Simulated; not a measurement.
# Ag chain started as a zigzag: one chain at several levels of theory

How many channels does the Ag chain started as a zigzag carry, and how sure is the answer?

Calculated with an electronic-structure code; DFT PBE, plane waves, PAW; relaxation of a chain's period, in the first sound run; inputs show where later runs differ.

**1. The starting structure**

The cell holds 2 atoms: 2 Ag. Its edges and angles: a = 9.000 Å, b = 7.500 Å, c = 4.865 Å, α = 90.0°, β = 90.0°, γ = 90.0°. Vacuum lies along a and b. The structure's axis is c.

**2. The relaxed wire, level PBE, cutoff 420 eV**

Band widths follow the bond lengths, so the chain is relaxed first. The atoms and the third cell vector are free; the box across stays fixed as vacuum. Moments are seeded so that a magnetic state can form if it lies lower. A Fermi-Dirac smearing is set since the result may be a metal. The pressure printed is a third of the stress's trace over the whole box, vacuum included; only the stress along the axis is relaxed.

The input, input.yaml:

```yaml
crystal:
  lattice:
    - [9.0, 0.0, 0.0]
    - [0.0, 7.5, 0.0]
    - [0.0, 0.0, 4.8650412367]
  atoms:
    - { symbol: Ag, position: [0.428144769, 0.5, 0.0], spin: 0.5 }
    - { symbol: Ag, position: [0.571855231, 0.5, 0.5], spin: 0.5 }
magnetization:
  spin_polarized: true
kpoints:
  mp_grid: { grid: [1, 1, 17] }
scf:
  occupations: { method: fermi_dirac, width: 0.05 }
hamiltonian:
  xc: pbe
relax:
  cell: { fix: [a, b, alpha, beta, gamma] }
  max_steps: 60
```

On the command line:

```
dft run input.yaml --threads 4 --pin off --max-ram 8192MiB --backend cpu --events-out ev --progress --plain --runs-dir out
```

Numbers of over 12 decimals in the logs are rounded to 6 here.

What it wrote:

```text
Engine: dft, aarch64-unknown-linux-gnu
Pseudopotentials: kind: paw
Pseudopotential: Ag, paw, valence charge 19, recommended cutoff 420 eV (normal), Ag.paw
Functional definition: PBE
  parameter kappa = 0.804
  parameter beta = 0.066725
  exchange = pbe_x(kappa = kappa, mu = beta*pi^2/3)
  correlation = pbe_c(beta = beta)
Crystal: 2 atoms, lattice volume = 328.390 Å³
Basis set: ecut = 420 eV, 6395 PW (Γ), exchange–correlation on 128×108×72 points (8 copies of the dense FFT grid, shifted against one another)
Bands: 24, of which v1, the nominal top of the filled ones, is band 19 counted from 1 (18 counted from 0)
Symmetry: 8 space group operations
Space group: Pmma (ITA 51), of the structure as read, at distance tolerance 6.9e-5 Å
Magnetic group: BNS 51.289 (UNI 387), of the structure as read, at distance tolerance 6.9e-5 Å
k-points: 9 of 17
Non-local potential: Ag, projectors of the file, l = 0: 3, l = 1: 2, l = 2: 2, l = 3: 1
PAW form: soft (Blöchl's): semilocal exchange-correlation on the pseudo side does not see the compensation charge
PAW one-centre angular grid: Ag, 590 points (default); XC on 64 Gauss nodes
Initial density: superposition of atomic densities (neutral atoms: chi_scale 0, normalization atom)
Starting moments: Σ|m| = 1 μB on 2 of 2 sites
Initial wavefunctions: pseudopotential atomic-orbital guess
Functional: x = pbe(κ = 0.804, μ = 0.219515), c = pbe(β = 0.066725)
iter 1 solved again at ethr=9.47e-4 eV; its pass at ethr=3.10e-3 eV (dr2=3.60e-1 eV) is discarded
SCF iter   1: F=—  HF=-15178.540073 eV  |F-HF|=—  |Δ(HF+E_count)|=         —  Δρ=1.40e-2 (↑1.40e-2 ↓8.80e-3)  dr2=3.82e-1  dr2_m=3.58e-1  M=0.011 μB ∫|m|=0.088 μB  β_m=0.30  ethr=9.47e-4  ⟨swp⟩=1.0  Hψ=2517  notcnv=0
eigensolver tolerance schedule calibrated: the retry pair's looser diagonalisation under-reported the residual by θ = 0.06 (0.11/decade); ethr = c·dr2/N_el runs at the constant in force after the calibration composes with the one it found (an armed cap, an earlier calibration), c = 7.6e-2
preconditioner: auto → Resta (q_TF=auto, 1.905 Å⁻¹)  ε∞=3.3  [insulator: Δε(μ)=0.296 eV  Ē_g=6.404 eV  σ=0.050 eV  W_gap=0.90  n_scr=42 (ndim 8)  ℏωp=9.6 eV  f_vac=0.731  D(μ)=0.24/eV (n_scr^D=0)  ε∞_Penn≈3.3  vacuum switching on, ρ_ref=3.0e-3 e/Å³]
spin=Collinear: Resta preconditioning applied to the charge; magnetization (m = ρ↑ − ρ↓) channel mixes plain (no charge-response kernel on spin).
SCF iter   2: F=—  HF=-15178.507659 eV  |F-HF|=—  |Δ(HF+E_count)|=   3.24e-2  Δρ=8.87e-3 (↑8.87e-3 ↓7.37e-3)  dr2=1.26e-1  dr2_m=1.85e-1  M=0.006 μB ∫|m|=0.067 μB  β_m=0.30  ethr=7.67e-4  ⟨swp⟩=2.8  Hψ=707  notcnv=0
SCF iter   3: F=—  HF=-15178.500476 eV  |F-HF|=—  |Δ(HF+E_count)|=   7.18e-3  Δρ=6.10e-3 (↑5.35e-3 ↓6.10e-3)  dr2=1.54e-2  dr2_m=9.61e-2  M=0.004 μB ∫|m|=0.049 μB  β_m=0.30  ethr=2.52e-4  ⟨swp⟩=2.0  Hψ=786  notcnv=0  defer=6
SCF iter   4: F=—  HF=-15178.509492 eV  |F-HF|=—  |Δ(HF+E_count)|=   9.02e-3  Δρ=4.13e-3 (↑4.13e-3 ↓4.03e-3)  dr2=1.81e-3  dr2_m=4.96e-2  M=0.002 μB ∫|m|=0.037 μB  β_m=0.30  ethr=3.09e-5  ⟨swp⟩=2.0  Hψ=681  notcnv=0  defer=6
SCF iter   5: F=—  HF=-15178.515134 eV  |F-HF|=—  |Δ(HF+E_count)|=   5.64e-3  Δρ=2.94e-3 (↑2.92e-3 ↓2.94e-3)  dr2=2.73e-4  dr2_m=2.57e-2  M=0.002 μB ∫|m|=0.028 μB  β_m=0.30  ethr=3.63e-6  ⟨swp⟩=2.4  Hψ=677  notcnv=0  defer=6
SCF iter   6: F=—  HF=-15178.517875 eV  |F-HF|=—  |Δ(HF+E_count)|=   2.74e-3  Δρ=2.12e-3 (↑2.12e-3 ↓2.10e-3)  dr2=6.67e-5  dr2_m=1.34e-2  M=0.001 μB ∫|m|=0.021 μB  β_m=0.30  ethr=5.47e-7  ⟨swp⟩=2.0  Hψ=618  notcnv=0  defer=6
SCF iter   7: F=—  HF=-15178.519250 eV  |F-HF|=—  |Δ(HF+E_count)|=   1.37e-3  Δρ=1.53e-3 (↑1.51e-3 ↓1.53e-3)  dr2=2.77e-6  dr2_m=6.96e-3  M=0.001 μB ∫|m|=0.016 μB  β_m=0.30  ethr=1.34e-7  ⟨swp⟩=2.0  Hψ=673  notcnv=0  defer=6
Mixer restart at iter 7: flushing history
spin-set hold released at iteration 7 (site moments contracting): the magnetisation degrees of freedom join the quasi-Newton model from the next iteration; the mixer history was flushed
SCF iter   8: F=—  HF=-15178.519959 eV  |F-HF|=—  |Δ(HF+E_count)|=   7.09e-4  Δρ=1.10e-3 (↑1.10e-3 ↓1.10e-3)  dr2=1.14e-6  dr2_m=3.63e-3  M=0.000 μB ∫|m|=0.012 μB  β_m=0.65  ethr=5.55e-9  ⟨swp⟩=3.1  Hψ=976  notcnv=0  defer=6
SCF iter   9: F=—  HF=-15178.520723 eV  |F-HF|=—  |Δ(HF+E_count)|=   7.64e-4  Δρ=2.25e-5 (↑1.32e-5 ↓2.25e-5)  dr2=6.27e-7  dr2_m=8.51e-7  M=-0.000 μB ∫|m|=0.001 μB  β_m=0.71  ethr=2.30e-9  ⟨swp⟩=3.0  Hψ=964  notcnv=0  defer=6
SCF iter  10: F=—  HF=-15178.520720 eV  |F-HF|=—  |Δ(HF+E_count)|=   2.37e-6  Δρ=1.08e-5 (↑1.08e-5 ↓4.94e-6)  dr2=2.66e-7  dr2_m=1.38e-7  M=-0.000 μB ∫|m|=0.000 μB  β_m=0.70  ethr=1.26e-9  ⟨swp⟩=2.0  Hψ=764  notcnv=0  defer=6
SCF iter  11: F=—  HF=-15178.520720 eV  |F-HF|=—  |Δ(HF+E_count)|=   1.51e-7  Δρ=4.81e-6 (↑2.53e-6 ↓4.81e-6)  dr2=3.92e-8  dr2_m=3.39e-8  M=-0.000 μB ∫|m|=0.000 μB  β_m=0.74  ethr=2.01e-10  ⟨swp⟩=2.2  Hψ=1602  notcnv=0
SCF iter  12: F=—  HF=-15178.520720 eV  |F-HF|=—  |Δ(HF+E_count)|=   5.86e-8  Δρ=1.14e-6 (↑6.42e-7 ↓1.14e-6)  dr2=2.14e-9  dr2_m=2.01e-9  M=-0.000 μB ∫|m|=0.000 μB  β_m=0.87  ethr=7.86e-11  ⟨swp⟩=3.7  Hψ=1297  notcnv=0
SCF iter  13: F=-15178.520720 eV  HF=-15178.520720 eV  |F-HF|=3.82e-11  |Δ(HF+E_count)|=   3.81e-9  Δρ=1.44e-7 (↑8.81e-8 ↓1.44e-7)  dr2=4.48e-11  dr2_m=3.24e-11  M=-0.000 μB ∫|m|=0.000 μB  ethr=4.29e-12  ⟨swp⟩=3.0  Hψ=1040  notcnv=0
WARN: the starting moments were not kept: the SCF closed with an absolute magnetisation of 6.6e-6 μB, where they sum to 1 μB in size (2 sites). That is at most 0.1 of that sum. Measured as dr2_m measures the in/out step, that magnetisation stands 5.2e-12 eV from none, at or under the dr2_threshold of 1.0e-7 eV: it is no larger than a step whose dr2_m would equal this threshold. The system may hold no moment; this SCF [...]
SCF 1 converged in 13 iterations: F = -15178.520720 eV  dr2 = 4.48e-11
  greatest PAW one-centre occupation: 1.000 electrons in one spin orbital (limit 2), on the Ag atom at site 1 (counted from 0), in its partial waves of l = 0
relax step   1: F+E_penalty+E_count = -15178.52072041 eV  Δ(F+E_penalty+E_count) = +0.000e0 eV  max|allowed force component| = 3.588e-1 eV/Å  Δτ_max = 0.0000 Å  P = -0.476 GPa  Ω = 328.390 Å³  fix = [a, b, alpha, beta, gamma]  reactions: a -0.269, b -0.130 GPa  (13 SCF iters, dr2 threshold 1.00e-7 eV, accepted)
Crystal: 2 atoms, lattice volume = 322.908 Å³
Basis set: ecut = 420 eV, 6277 PW (Γ), exchange–correlation on 128×108×72 points (8 copies of the dense FFT grid, shifted against one another)
[...]
relax step  11: F+E_penalty+E_count = -15179.00316934 eV  Δ(F+E_penalty+E_count) = -1.318e-1 eV  max|allowed force component| = 6.700e-1 eV/Å  Δτ_max = 0.0122 Å  P = +0.052 GPa  Ω = 199.052 Å³  energy of the carried Pulay correction = +1.016e-2 eV  fix = [a, b, alpha, beta, gamma]  reactions: a +1.307, b -0.168 GPa  (9 SCF iters, dr2 threshold 2.00e-7 eV, accepted)
relax step  12: F+E_penalty+E_count = -15179.12497642 eV  Δ(F+E_penalty+E_count) = -1.218e-1 eV  max|allowed force component| = 4.048e-1 eV/Å  Δτ_max = 0.1707 Å  P = -0.235 GPa  Ω = 182.819 Å³  energy of the carried Pulay correction = +1.224e-2 eV  fix = [a, b, alpha, beta, gamma]  reactions: a -0.701, b -0.176 GPa  (10 SCF iters, dr2 threshold 2.00e-7 eV, accepted)
relax step  13: F+E_penalty+E_count = -15178.64420712 eV  Δ(F+E_penalty+E_count) = +4.808e-1 eV  max|allowed force component| = 1.506e0 eV/Å  Δτ_max = 0.1336 Å  P = +4.150 GPa  Ω = 166.439 Å³  energy of the carried Pulay correction = +1.469e-2 eV  fix = [a, b, alpha, beta, gamma]  (10 SCF iters, dr2 threshold 2.00e-7 eV, rejected (line search))
relax step  14: F+E_penalty+E_count = -15179.14152922 eV  Δ(F+E_penalty+E_count) = -1.655e-2 eV  max|allowed force component| = 2.284e-1 eV/Å  Δτ_max = 0.0949 Å  P = +0.011 GPa  Ω = 187.635 Å³  energy of the carried Pulay correction = +1.159e-2 eV  fix = [a, b, alpha, beta, gamma]  reactions: a +0.650, b -0.172 GPa  (10 SCF iters, accepted)
relax step  15: F+E_penalty+E_count = -15179.15330183 eV  Δ(F+E_penalty+E_count) = -1.177e-2 eV  max|allowed force component| = 9.121e-4 eV/Å  Δτ_max = 0.0320 Å  P = +0.029 GPa  Ω = 184.353 Å³  energy of the carried Pulay correction = +1.203e-2 eV  fix = [a, b, alpha, beta, gamma]  reactions: a +0.195, b -0.173 GPa  (9 SCF iters, dr2 threshold 2.00e-7 eV, accepted)
relax step  16: F+E_penalty+E_count = -15179.15332441 eV  Δ(F+E_penalty+E_count) = -2.258e-5 eV  max|allowed force component| = 1.015e-3 eV/Å  Δτ_max = 0.0006 Å  P = +0.008 GPa  Ω = 184.619 Å³  energy of the carried Pulay correction = +1.200e-2 eV  fix = [a, b, alpha, beta, gamma]  reactions: a +0.194, b -0.173 GPa  (6 SCF iters, dr2 threshold 1.07e-8 eV, accepted)
Basis set: ecut = 420 eV, 3663 PW (Γ), exchange–correlation on 128×108×40 points (8 copies of the dense FFT grid, shifted against one another)
Initial wavefunctions: pseudopotential atomic-orbital guess (no wavefunctions were taken with the density)
iter 1 solved again at ethr=3.50e-7 eV; its pass at ethr=3.10e-3 eV (dr2=1.33e-4 eV) is discarded
SCF iter   1: F=—  HF=-15179.150143 eV  |F-HF|=—  |Δ(HF+E_count)|=         —  Δρ=1.30e-4 (↑1.30e-4 ↓1.30e-4)  dr2=1.54e-5  dr2_m=5.40e-12  M=-0.000 μB ∫|m|=0.000 μB  β_m=0.30  ethr=3.50e-7  ⟨swp⟩=3.0  Hψ=2966  notcnv=0
preconditioner: auto → Resta (q_TF=auto, 2.096 Å⁻¹)  ε∞=3.8  [insulator: Δε(μ)=0.352 eV  Ē_g=7.615 eV  σ=0.050 eV  W_gap=0.51  n_scr=22 (ndim 8)  ℏωp=12.8 eV  f_vac=0.672  D(μ)=1.24/eV (n_scr^D=8)  ε∞_Penn≈3.8  vacuum switching on, ρ_ref=4.2e-3 e/Å³]
spin=Collinear: Resta preconditioning applied to the charge; magnetization (m = ρ↑ − ρ↓) channel mixes plain (no charge-response kernel on spin).
SCF iter   2: F=—  HF=-15179.150159 eV  |F-HF|=—  |Δ(HF+E_count)|=   1.61e-5  Δρ=8.85e-5 (↑8.85e-5 ↓8.85e-5)  dr2=6.78e-6  dr2_m=3.99e-12  M=-0.000 μB ∫|m|=0.000 μB  β_m=0.53  ethr=4.06e-8  ⟨swp⟩=3.0  Hψ=868  notcnv=0
SCF iter   3: F=—  HF=-15179.150169 eV  |F-HF|=—  |Δ(HF+E_count)|=   9.10e-6  Δρ=2.17e-5 (↑2.17e-5 ↓2.17e-5)  dr2=3.68e-7  dr2_m=1.72e-12  M=-0.000 μB ∫|m|=0.000 μB  β_m=0.57  ethr=1.78e-8  ⟨swp⟩=2.2  Hψ=680  notcnv=0
SCF iter   4: F=—  HF=-15179.150173 eV  |F-HF|=—  |Δ(HF+E_count)|=   4.37e-6  Δρ=1.81e-6 (↑1.81e-6 ↓1.81e-6)  dr2=5.33e-9  dr2_m=7.02e-13  M=-0.000 μB ∫|m|=0.000 μB  β_m=0.79  ethr=9.69e-10  ⟨swp⟩=2.2  Hψ=738  notcnv=0
SCF iter   5: F=—  HF=-15179.150173 eV  |F-HF|=—  |Δ(HF+E_count)|=   1.52e-8  Δρ=1.05e-7 (↑1.02e-7 ↓1.05e-7)  dr2=7.63e-11  dr2_m=1.74e-13  M=-0.000 μB ∫|m|=0.000 μB  β_m=0.89  ethr=1.40e-11  ⟨swp⟩=2.0  Hψ=770  notcnv=0
SCF iter   6: F=-15179.150173 eV  HF=-15179.150173 eV  |F-HF|=5.28e-11  |Δ(HF+E_count)|=   7.99e-8  Δρ=3.13e-8 (↑2.87e-8 ↓3.13e-8)  dr2=1.26e-11  dr2_m=6.61e-14  M=-0.000 μB ∫|m|=0.000 μB  ethr=1.00e-12  ⟨swp⟩=7.6  Hψ=2123  notcnv=0
the starting moments were not kept: the SCF closed with an absolute magnetisation of 1.4e-6 μB, where they sum to 1 μB in size (2 sites). That is at most 0.1 of that sum. Measured as dr2_m measures the in/out step, that magnetisation stands 1.3e-13 eV from none, at or under the dr2_threshold of 2.0e-11 eV: it is no larger than a step whose dr2_m would equal this threshold.
SCF 17 converged in 6 iterations: F = -15179.150173 eV  dr2 = 1.26e-11
relax step  17: F+E_penalty+E_count = -15179.15017287 eV  Δ(F+E_penalty+E_count) = +3.152e-3 eV  max|allowed force component| = 7.498e-4 eV/Å  Δτ_max = 0.0000 Å  P = -0.006 GPa  Ω = 184.619 Å³  fix = [a, b, alpha, beta, gamma]  reactions: a +0.184, b -0.186 GPa  stress off target by 1.53e-2 GPa on what of the cell is left free  SCF on the basis re-selected at this cell (its energy is not comparable with the rows above)  (6 SCF iters)
basis re-selected at this cell: Δ(F+E_penalty+E_count) = +3.152e-3 eV, ΔP = -0.014 GPa vs the last step (what re-selecting the basis moved, of the pressure what is left beyond the Pulay correction that the steps carried, after the strain that the cell walked since its last selection, with what the two solves' SCF thresholds leave and, on support functions, any second-order correction that the steps lacked; it is no measure of the basis error at this ecutwfc). The dense FFT grid was sized anew with the basis: this SCF ran on 64×54×20 points, the steps before it on 64×54×36, so part of this shift can come from that change (see relax.cell in the input reference). [rest of the remark cut]
SCF converged after 6 iterations
Magnetization: -0.0000 μB (19.0000 up, 19.0000 down)
Absolute magnetization: 0.0000 μB (∫|ρ↑−ρ↓|, with the PAW one-centre terms)
Spin contamination: 0.0000 ħ² per cell (⟨S²⟩ above its minimum at these occupations)
Per-site moments (μB) at R_I (Å): [(-1.340966040393065e-7, 1.128229), (-1.3409660418035225e-7, 1.128229)]
Free energy (F): -15179.150173 eV
Harris-Foulkes:  -15179.150173 eV  (|F-HF|=5.28e-11)
Internal energy: -15179.141111 eV  (E = F + TS)
E sigma→0 (E₀):  -15179.145642 eV
Entropy (-TS):   -0.009062 eV (-4.531 meV/atom)
Fermi energy:    -0.373745 eV
--- Per-component energies (eV) ---
  E_band       = -1111.668626
  E_kinetic    = 1055.945116
  E_local      = -13274.736321  (includes V_loc(G=0)·N_el)
  E_nonlocal   = 162.174125
  E_hartree    = 6119.571179
  E_xc         = -366.807785
  E_vxc        = -465.468539  (∫ρ·V_xc dr)
  E_paw        = -7807.164144  (= ΣΔE_a)
  E_vpaw       = -828.726389  (= ΣTr[D̂ρ^β])
  E_aug_tail   = 0.000615  (compensation charges beyond the density's cutoff)
  E_ewald      = -1068.123895
  E_smearing   = -0.009062  (= −TS)
  E_closure    = 0.000000  (closes the sum)
  Σ components = -15179.150173   (vs F -15179.150173, Δ=0.00e0)
--- Forces (eV/Å), atoms counted from 1 ---
  atom   1  Ag     0.00074977    -0.00000000     0.00000000
  atom   2  Ag    -0.00074977     0.00000000    -0.00000000
  max |Σ_I F_I| component: 2.02e-28 eV/Å
--- Stress (GPa, compression-positive) ---
        0.183777       0.000000       0.000000
        0.000000      -0.185626      -0.000000
        0.000000      -0.000000      -0.015282
  P = ⅓ Tr σ = -0.0057 GPa (-0.057 kbar)
--- Relaxed structure (16 steps of the walk, 15 accepted, 1 SCFs on fresh bases) ---
  F+E_penalty+E_count = -15179.15017287 eV   max|allowed force component| = 7.498e-4 eV/Å   (the final SCF, on the basis selected at the relaxed cell)
  cell:  # Å, volume = 184.6193 Å³
    - [9.0, 0.0, 0.0]
    - [0.0, 7.5, 0.0]
    - [0.0, 0.0, 2.735101]
  atoms:
    - { symbol: Ag, position: [0.366665, 0.500000, 0.0] }
    - { symbol: Ag, position: [0.633335, 0.500000, 0.500000] }
```

Elapsed: 41 s, on 4 threads of Arm Neoverse V1, shared host; peak memory 0.62 GiB.

The steps of the relaxation:

```tsv
step	energy less that of the first step (eV)	largest force component (eV/Å)	pressure (GPa)	volume (Å³)
1	0.0000	0.3588	-0.48	328.39
2	-0.0510	0.0526	-0.22	322.91
3	-0.0611	0.0979	-0.07	317.24
4	-0.0722	0.0943	-0.05	310.72
5	-0.0916	0.0147	-0.09	294.30
6	-0.1016	0.0707	-0.16	278.28
7	-0.1123	0.0602	-0.16	262.27
8	-0.1265	0.0937	-0.24	246.66
9	-0.2024	0.1099	-0.42	231.02
10	-0.3507	0.1348	-0.66	215.12
11	-0.4824	0.6700	0.05	199.05
12	-0.6043	0.4048	-0.23	182.82
13	-0.1235	1.5056	4.15	166.44
14	-0.6208	0.2284	0.01	187.64
15	-0.6326	0.0009	0.03	184.35
16	-0.6326	0.0010	0.01	184.62
17*	-0.6295	0.0008	-0.01	184.62
```

Relaxation steps marked * repeat the geometry before them on a plane-wave basis chosen anew for their cell, so energy and pressure can jump there. Relaxation step 13 was tried and not accepted.

The run keeps the 8 symmetry operations that it works with, so distortions that break them were not tested.

```tsv
cell as run	before	after	change
c (Å)	4.865	2.735	-43.8 %
```

The atoms that moved most (Å, along periodic axes as changes of fractional coordinates times the final cell, across vacuum about the mean position):

```tsv
atom	dx	dy	dz	length
Ag1	-0.553	0.000	0.000	0.553
Ag2	0.553	0.000	0.000	0.553
```

The relaxed structure:

```
Ag
1.0
     9.00000    0.00000    0.00000
     0.00000    7.50000    0.00000
     0.00000    0.00000    2.73510
Ag
2
Direct
  0.36667 0.50000 0.00000
  0.63333 0.50000 0.50000
```

Numbers from this step:

| Quantity | Value |
| --- | --- |
| energy at zero smearing | -15179.1456 eV |
| cell length along the wire | 2.735 Å |

The cell's length comes to 2.735 Å with no moment. That is -44 % against the start, more than a small adjustment.

The cell shrank by 43.8 % in its periodic edges. First to last step the energy falls by 0.629 eV, across changes of basis; the largest move, 0.55 Å, is that of Ag1 and 1 other atom alike.

[end of part 1 of 4]

[Logs are printed without paths, hosts, clocks, repeated set-up lines and the standing remarks that a program may print on its own settings, such as how far it seeks lower states.]

[Hosts, paths, dates, database ids (printed as entryN), source tags and the programs' standing remarks are cut or masked in the printed files.]
